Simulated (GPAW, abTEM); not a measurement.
## Janus SnSeS monolayer: independent atoms against a DFT potential

Question: image and diffraction simulations usually add up neutral spherical atoms. How large is the error for a Janus SnSeS monolayer, in scanning-probe images and phase-contrast images?

The sheet lies in the middle of a cell with vacuum above and below. All numbers are calculated.

**1. Find the equilibrium geometry**

The density hangs on the geometry, so the atoms and the in-plane cell are relaxed first, with the symmetry held. The cutoff is set higher than for the density because stress converges slowly with plane waves.

Settings: GPAW 26.7.0, PBE, 750 eV, 7×7×1 k-points, Fermi–Dirac width 0.05 eV, BFGS to 0.02 eV/Å.

```text
cell
1.0
     3.700000000    0.000000000    0.000000000
    -1.850000000    3.204293994    0.000000000
     0.000000000   -0.000000000   12.160000000
Sn S Se
1 1 1
Direct
0.000000000 0.000000000 0.500000000
0.666666667 0.333333333 0.621710526
0.333333333 0.666666667 0.378289474
```

```console
$ OMP_NUM_THREADS=1 mpirun -n 4 gpaw python run.py > gpaw.log
```

```text
BFGS:    0      -12.543219        1.713584
BFGS:    1      -12.626828        1.119320
BFGS:    2      -12.697890        0.301281
BFGS:    3      -12.703171        0.230131
...
BFGS:    6      -12.707351        0.023955
BFGS:    7      -12.707375        0.021788
BFGS:    8      -12.707419        0.018196
cell  3.7787 3.7787 12.1600  90.00 90.00 120.00
volume 150.364 A^3, largest force 0.018 eV/A, largest stress 0.05 GPa
```

After 8 steps the area has changed by +4.3 % and the energy by -0.164 eV; the largest stress left is 0.05 GPa (averaged over the vacuum too). It took 53 s on 4 cores of Arm Neoverse V1 (shared host), peak memory 1.2 GiB.

Shortest distances after relaxation: S–Sn 2.625 Å, Se–Sn 2.713 Å, S–Se 3.768 Å, Se–Se 3.779 Å.

**2. Density and charge transfer**

Fast electrons feel the potential of the nuclei and of all the electrons, so the PAW density is rebuilt with its core regions. Subtracting spherical free atoms from the same code cancels the cores and leaves the deformation density Δρ, the part due to bonding.

Settings: PBE, 600 eV, 8×8×1 k-points, Fermi–Dirac width 0.05 eV; primitive cell of 3 atoms.

```console
$ OMP_NUM_THREADS=1 mpirun -n 4 gpaw python run.py > gpaw.log
```

```text
|iter:   1|       0s |  -13.053452 | +0.17 |       |
|iter:   2|       0s |  -12.980354 | -1.59 | -1.17 |
|iter:   3|       1s |  -12.727789 | -1.65 | -1.22 |
...
|iter:   9|       4s |  -12.705407c| -6.15 | -3.86 |
|iter:  10|       4s |  -12.705408c| -7.00 | -4.49c|
|iter:  11|       5s |  -12.705408c| -7.56c| -5.11c|
```

```text
grid (48, 48, 140)  electrons 100.000  moved by bonding 0.653 e
deformation density beyond 0.5 A of the nuclei: max 0.116, min -0.086 e/A^3
atom        x       y       z   Voronoi charge  moment
Sn1    0.0000  0.0000  0.5042      0.328       0.00
S 2    0.6667  0.3333  0.6242     -0.188       0.00
Se3    0.3333  0.6667  0.3716     -0.140       0.00
mean inner potential of superposed free atoms 7.416 V
total magnetic moment 0.000 muB
```

Deformation density in a plane through the shortest contact of the Sn atom at the origin, in 0.01 e/Å³ (clipped at ±99); x from -1.6 to 4.2 Å, y from 2.4 down to -2.4 Å:

```text
  3  10   6   .   .  -4  -1  -1  -1   0   0   0   0   0   0   0
  0   4   4   2   5   4   1   0  -1  -1   0   0   0   0   0   0
 -1   1   3   8  12   8   2   0  -1  -1  -1   0   0   0   0   0
  0   0   0   4   6   3  -1  -1  -1   0  -1   0   0   0   0   0
  2   0  -4  -6  -4  -6  -5  -1   2   1  -1   1   3   1   0   0
  6   3  -6  -1   .   1  -6   1   8   5  -3   .   5   2   0   0
 10   6  -4   .   .   .  -2   3  11   8   .   .   .   0   0   0
  8   4  -5  -1   .   1  -6   1   8   5  -3   .  -1  -1  -1  -1
  3   1  -3  -6  -4  -5  -5  -1   3   4   6   9   7   2   0  -1
  0   0   0   3   5   4   1  -1   0   2   7  10   7   1  -1  -1
 -1   0   2   7  10   8   4   1  -1  -1  -1   0  -1  -3  -2   0
 -1  -1   1   2   2   1   3   4   1  -5  -5   1  -3  -7   0   4
 -1  -1  -1  -2   .  -5   1   8   4  -4   3   .   .  -4   2  10
```

Atoms in or within 0.15 Å of the plane: Sn (0.0, 0.0), S (2.6, 0.0) Å. Dots mark points within about 0.45 Å of a nucleus; large values next to them are atomic features.

S gains most (-0.19 e) and Sn loses most (+0.33 e), as electronegativity suggests. Such charges fall far short of formal ones, since overlapping free atoms already put density on their neighbours. Along the shortest contact from the Sn atom at the map's origin, Sn–S at 2.63 Å, Δρ is +0.08 e/Å³ at the midpoint and highest, +0.12, 1.65 Å from Sn (points within 0.5 Å of a nucleus left out): a bond charge, the mark of covalency, pulled towards S. At the midpoints of other shortest contacts it is +0.09 (Sn–Se, 2.71 Å) e/Å³. Point values carry grid noise of about 0.01 e/Å³. The printed inner potential is divided by a volume that includes the vacuum. The run needed 11 iterations, 9.8 s.

**3. The functional ladder**

The same geometry is run with other functionals, to see whether the bonding signal is larger than the spread between approximations. Free atoms are LDA for LDA and PBE otherwise; meta-GGAs and hybrids keep PBE cores. Any other changed setting is in the row's label.

```csv
run,q(S) (e),moved (e),time
PBE,-0.188,0.653,9.8 s
LDA,-0.174,0.605,9.6 s
r2SCAN,-0.214,0.736,62 s
```

The charge moved by bonding spans 0.605 to 0.736 e. Times are from shared hosts.

**4. Scanning probe: integrated centre of mass and ABF**

The integrated centre-of-mass signal follows the projected potential of a thin sample, so it responds to any shift of charge; annular bright field is given beside it. The probe is focused on the sheet.

Settings: abTEM 1.0.9, 60 kV, 4×2×1 cells, grid 112×94, 12 slices, atoms at rest, semi-angle 35 mrad, ABF 18–35 mrad, Gaussian source blur σ = 0.25 Å; iCOM in arbitrary units. Columns, named by their atoms per repeat: Sn (0.00, 0.00), Se (0.00, 2.18), S (1.89, 1.09), void (0.63, 3.27) Å; 'void' is a point in the widest open channel.

| column | iCOM − void, atoms | bonded | change (%) | ABF, atoms (%) | bonded (%) |
| --- | --- | --- | --- | --- | --- |
| Sn | 0.0342 | 0.0348 | +1.9 | 66.30 | 66.26 |
| Se | 0.0236 | 0.0235 | -0.5 | 68.83 | 68.83 |
| S | 0.0144 | 0.0141 | -1.9 | 70.08 | 70.09 |

Against the void, S changes by -1.9 % and Sn by +1.9 %. The order follows the charges (means per atom -0.19 and +0.33 e): this fits screening by gained electrons and unscreening by lost ones, though Voronoi charges are only a rough guide. At these points the largest ABF change is 0.040 % of the beam. Time: 8.5 s.

**5. Phase-contrast images through focus**

Defocus sets how strongly, and with which sign, the lens passes each spatial frequency; bonding changes the potential mostly at the lowest ones. Defocus counts from the exit plane, 5.9 Å below the sheet's middle.

Settings: abTEM 1.0.9, 60 kV, 3×2×1 cells, grid 144×164, 12 slices, atoms at rest, Cs 10 μm, focal spread 30 Å, aperture 35 mrad; positive defocus is underfocus. Intensity relative to vacuum, independent atoms / with bonding. Columns, named by their atoms per repeat: Sn (0.00, 0.00), Se (0.00, 2.18), S (1.89, 1.09), void (0.63, 3.27) Å; 'void' is a point in the widest open channel.

| defocus (Å) | Sn | Se | S | void |
| --- | --- | --- | --- | --- |
| -200 | 0.910 / 0.913 | 0.808 / 0.807 | 0.748 / 0.746 | 1.077 / 1.077 |
| -130 | 1.344 / 1.354 | 1.203 / 1.201 | 1.133 / 1.128 | 0.874 / 0.874 |
| 40 | 0.878 / 0.875 | 0.950 / 0.951 | 0.969 / 0.971 | 1.022 / 1.023 |
| 130 | 1.186 / 1.177 | 1.270 / 1.274 | 1.342 / 1.350 | 0.854 / 0.854 |
| 200 | 0.740 / 0.735 | 0.762 / 0.763 | 0.829 / 0.832 | 1.100 / 1.101 |

The largest change at any listed point, and its share of that image's contrast range (maximum minus minimum): 0.003 (1 %) at -200 Å, 0.010 (2 %) at -130 Å, 0.003 (2 %) at 40 Å, 0.009 (2 %) at 130 Å, 0.005 (1 %) at 200 Å.

**6. Answer**

Putting the DFT potential in place of independent atoms changes iCOM column contrast by -1.9 to +1.9 % and phase contrast by up to 2 % of its range. The shortest bond, Sn–S, has Δρ = +0.08 e/Å³ at its midpoint, a covalent bond charge. Limits: the bonding term is static and added to Lobato atoms; no inelastic scattering; no dipole correction for the polar sheet.

[Outputs are excerpts: Python notices, other lines and further rows are left out; steps that failed or that the build refused (PBEsol, TPSS) are not shown.]

[Logs are printed without paths, hosts, clocks, repeated set-up lines and the standing remarks that a program may print on its own settings, such as how far it seeks lower states.]
